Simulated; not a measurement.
# λ, α²F and ρ(T) of CdAu in the L11 ordering, part 2 of 4

The plan: relax CdAu in the L11 ordering, check its phonons, and, if the lattice is stable, compute its Eliashberg function and ρ(T).

DFT PBE, scalar-relativistic, plane waves, PAW.

So far. Step 2 (Relaxing cell and atoms): The largest force is now zero by symmetry and the largest stress component 0.025 GPa. Step 3 (Tight relaxation): The largest force is now zero by symmetry and the largest stress component 0.0024 GPa, small enough for phonons. The relaxed cell has a = 3.084, c = 14.181 Å (conventional setting).

The structure was built from a prototype and need not be the compound's stable phase.

## (4) Phonons by linear response: q 2×2×2, k 6×6×6

Before any scattering is computed, the phonons show whether the structure is a minimum.

The input, input.yaml:

```yaml
crystal:
  lattice:
    - [4.1830578811, 2.0020760814, 2.0020760814]
    - [2.0020760814, 4.1830578811, 2.0020760814]
    - [2.0020760814, 2.0020760814, 4.1830578811]
  atoms:
    - { symbol: Au, position: [0.0, 0.0, 0.0] }
    - { symbol: Cd, position: [0.5, 0.5, 0.5] }
kpoints:
  mp_grid: { grid: [6, 6, 6] }
hamiltonian:
  xc: pbe
scf:
  occupations: { method: methfessel_paxton, width: 0.2 }
output:
  eigenvalues: true
phonons:
  method: dfpt
  qmesh: [2, 2, 2]
  temperatures: { t_max: 1000, t_step: 50 }
  qpath:
    path:
      - [[0.0, 0.0, 0.0], [0.5, 0.5, 0.5], [0.80967899, 0.19032101, 0.5]]
      - [[0.5, -0.19032101, 0.19032101], [0.5, 0.0, 0.0], [0.0, 0.0, 0.0], [0.34516051, -0.34516051, 0.0]]
      - [[0.65483949, 0.0, 0.34516051], [0.5, 0.0, 0.5], [0.0, 0.0, 0.0]]
    npoints: 10
```

Command:

```console
$ dft run input.yaml --threads 4 --pin off --max-ram 8192MiB --backend cpu --events-out ev --progress --plain --runs-dir out
```

Numbers of over 12 decimals in the logs are rounded to 6 here.

Output:

```text
[...]
Crystal: 2 atoms, lattice volume = 38.944 Å³
Basis set: ecut = 420 eV, 759 PW (Γ), exchange–correlation on 72×72×72 points (8 copies of the dense FFT grid, shifted against one another)
Bands: 24, of which v1, the nominal top of the filled ones, is band 20 counted from 1 (19 counted from 0)
Symmetry: 12 space group operations
k-points: 32 of 216
[...]
SCF iter   1: F=—  HF=-21404.001215 eV  |F-HF|=—  |Δ(HF+E_count)|=         —  Δρ=2.49e-3  dr2=2.49e-3  ethr=1.77e-3  ⟨swp⟩=4.8  Hψ=2833  notcnv=0
[...]
SCF iter   8: F=-21404.001290 eV  HF=-21404.001290 eV  |F-HF|=3.64e-12  |Δ(HF+E_count)|=  3.64e-11  S|Δr|=    0.00e0  Δρ=5.11e-8  dr2=3.29e-13  ethr=1.00e-12  ⟨swp⟩=5.7  Hψ=3157  notcnv=0
SCF 1 converged in 8 iterations: F = -21404.001290 eV  dr2 = 3.29e-13
[...]
phonons: the bands overlap, so this run is a metal and interpolates without the dipole-dipole term. If the crystal is really an insulator or semiconductor, its LO-TO splitting is missing
NSCF: frozen V_eff on 32 k-points
[...]
DFPT response loops at q = (0, 0, 0) (fractional): preconditioner auto → Kerker (q_TF=auto, 2.729 Å⁻¹) (partly filled bands, converged f_vac=0.000); β = 1.00, the filter's whole step (`scf.mixing.beta` (0.50) is not read by the response loops under this deck's `scf.mixing.preconditioner`; to damp them name `kerker` or `kerker_dos`, under which they read `scf.mixing.beta`, and type it under 1.00, their step now; both keys bind the ground state too); Broyden in place of MSR1
[...]
SCF converged after 8 iterations
Stability not checked: this state was not tested for a lower state beside it, because cold or Methfessel-Paxton smearing, or corrected tetrahedra, fill the levels in a way that the test cannot read (fill_not_monotonic; see scf.lower_state_search)
Free energy (F): -21404.001290 eV
[...]
Internal energy: -21404.001326 eV  (E = F + TS)
E sigma→0 (E₀):  -21404.001299 eV
Entropy (-TS):   0.000036 eV (0.018 meV/atom)
Fermi energy:    17.077759 eV
[...]
--- Band table (eV; the first three rows and the last of 32) ---
  k-point 0: bands = [... 16 lower, 12.8598, 13.8024, 13.8024, 15.7765, 18.5471, 29.7689, 30.4904, 30.4904]
  k-point 1: bands = [... 16 lower, 12.9829, 13.2303, 13.6716, 16.9390, 19.1702, 26.2491, 29.3204, 29.6078]
  k-point 2: bands = [... 16 lower, 13.4021, 13.4104, 14.0784, 18.1764, 20.6931, 21.9257, 24.9785, 27.7056]
  k-point 31: bands = [... 16 lower, 12.7663, 12.7663, 13.6530, 13.6530, 26.4097, 27.1377, 31.0122, 31.3567]
--- Phonons (Γ-DFPT): 2 representative perturbations + reference (Σ response iterations 6) ---
  ASR residual: 9.013e-5 → 0.000e0 eV/Å²; symmetrization residual: 1.978e-5 eV/Å²
  ASR residual per site (eV/Å²): 4.51e-5 9.01e-5
  Γ frequencies (cm⁻¹): 0.00 0.00 0.00 65.02 65.02 141.57
--- Phonons (arbitrary-q DFPT): 4 irreducible q on the 2×2×2 mesh ---
  q = [0.0000, 0.0000, 0.0000] (star 1, of the zone-centre solve; hermiticity 1.58e-5, symmetrization 1.88e-11): -0.00 -0.00 0.00 65.02 65.02 141.57
  q = [0.0000, 0.0000, -0.5000] (star 3, 4 solved perturbations in 360 linear systems a pass and spin channel, the states on 112 of 216 k-point pairs; hermiticity 2.49e-6, symmetrization 1.24e-12): 31.67 61.69 77.81 84.48 99.94 136.07
[...]
q = [-0.5000, -0.5000, -0.5000] (star 1, 2 solved perturbations on 68 of 216 k-point pairs; hermiticity 7.27e-13, symmetrization 9.70e-12): 38.09 38.09 52.63 52.63 83.69 127.68
  sum rule: each row above includes the acoustic sum rule's correction from the zone centre's row sums; it moved no ω² by more than (0.52 cm⁻¹)²
  mesh force constants: q→R imaginary residual 2.56e-17; ASR residual 9.013e-5 → 0.000e0 eV/Å²; symmetrization residual 1.332e-15 eV/Å²
  interpolated dispersion: 73 rows × 6 modes
  density of states and harmonic sums: on the 24×24×24 q-mesh, interpolated from the force constants of a 2×2×2 supercell (no non-analytic term)
  largest difference from the sums on the solved wave vectors: F 9.28e-2 eV, S 1.25e-4 and C_V 3.23e-5 eV/K
  zero-point energy: 0.028768 eV/cell   skipped modes (ω ≤ 0): 3   left out of the sums: 3.62e-5 of the cell's modes: C_V's classical limit lies that fraction below 3 k_B per atom; for a crystal, a wire or a layer, F and S can be off by more, and a phonons.interpolated_qmesh denser along its periods is the remedy for the sampling
```

Run time: 26 s. Hardware: 4 threads of Intel Xeon Platinum 8488C (Sapphire Rapids), shared host; peak memory 0.72 GiB; 98 s of CPU time.

The column dr2 measures how far the density is from self-consistency, as an energy; F and HF (Harris–Foulkes) agree once it is small.

This step gave:

| Item | Value |
| --- | --- |
| zero point energy | 0.02877 eV/cell |
| share of imaginary modes in the plain interpolation between solved wavevectors | 0 |
| highest frequency, solved or plainly interpolated | 144.6 cm⁻¹ |
| Debye temperature (second moment) | 158 K |

Solved on the 2×2×2 mesh alone; all other wavevectors are interpolated. The phonon branches at the labelled points (cm⁻¹):

```tsv
point	branch 1	branch 2	branch 3	branch 4	branch 5	branch 6
Γ	0	0	0	65	65	142
halfway	23	23	56	61	61	136
T	38	38	53	53	84	128
halfway	38	45	65	77	114	122
H2	42	51	64	107	118	128
jump to H0	42	51	64	107	118	128
halfway	37	55	76	103	103	130
L	32	62	78	84	100	136
halfway	30	37	64	69	104	125
Γ	0	0	0	65	65	142
halfway	20	46	68	79	110	121
S0	41	52	64	110	116	127
jump to S2	41	52	64	110	116	127
halfway	43	46	53	95	119	140
F	34	42	55	84	123	144
halfway	23	30	65	74	106	127
Γ	0	0	0	65	65	142
```

The phonon branches as a text plot (rows in cm⁻¹; labels by their first letter):

```
    141 |**                          ****            ****       *
    135 |  *                ***     *    **        **    *    **
    129 |   ****     ***  **   *   *       *      *       * **
    123 |       *****   **      * *         * ****   *******
    117 |          * *****       *           *   ** *      *
    111 |                 *     **          * *** **
    105 |         *    ****    *  *              * *        *
     99 |                  ****            *    *   *
     93 |        *    *     *      *          **             *
     87 |      **    *       **           *  *       **
     81 |    **     *       ** *    *       *          ****   *
     75 |          *      **  ***    *   * * ****          **
     69 |   *     *     **       ***  * *** *    *           ****
     63 |***    ********     **   * *****  *      *       ****  *
     57 |  **  **          **  *   *          ***  * *****
     51 |    **        ****     *         *  *   ****         *
     45 |         ******         *  *       *      ******
     39 |    ***** **   ***       *      * *     **  *   **    *
     33 | * *   ***        ********* *    *     *     **** **
     27 |                          *         ***          ** *
     21 |  *                        *   **  *               *** *
     15 | *                          **   **                  **
      9 |*                            * **                     **
      3 |*                             **                       *
         Γ    T       H|H     L        Γ         S|S   F        Γ
```

Lowest modes at the softest wavevector of the mesh. The modes at q = (0.500, 0.000, 0.000) (shares of kinetic energy by element, %):

```tsv
mode	frequency (cm⁻¹)	Au %	Cd %
1	31.7	100	0
2	61.7	100	0
3	77.8	0	100
4	84.5	100	0
5	99.9	0	100
6	136.1	0	100
```

Displacements in mode 1 (31.7 cm⁻¹), the largest set to 1, in the home cell:
```
Au1  0.00  1.00 -1.00
Cd2  0.00  0.00  0.00
```

Displacements in mode 6 (136.1 cm⁻¹), the largest set to 1, in the home cell:
```
Au1  0.00  0.00  0.00
Cd2  1.00 -0.46 -0.46
```

Among the solved wavevectors the lowest mode, translations apart, is 31.7 cm⁻¹, so these are real on this k mesh.

(Continued in part 3 of 4.)

[Logs are printed without paths, hosts, clocks, repeated set-up lines and the standing remarks that a program may print on its own settings, such as how far it seeks lower states.]

[Hosts, paths, dates, database ids (printed as entryN), source tags and the programs' standing remarks are cut or masked in the printed files.]
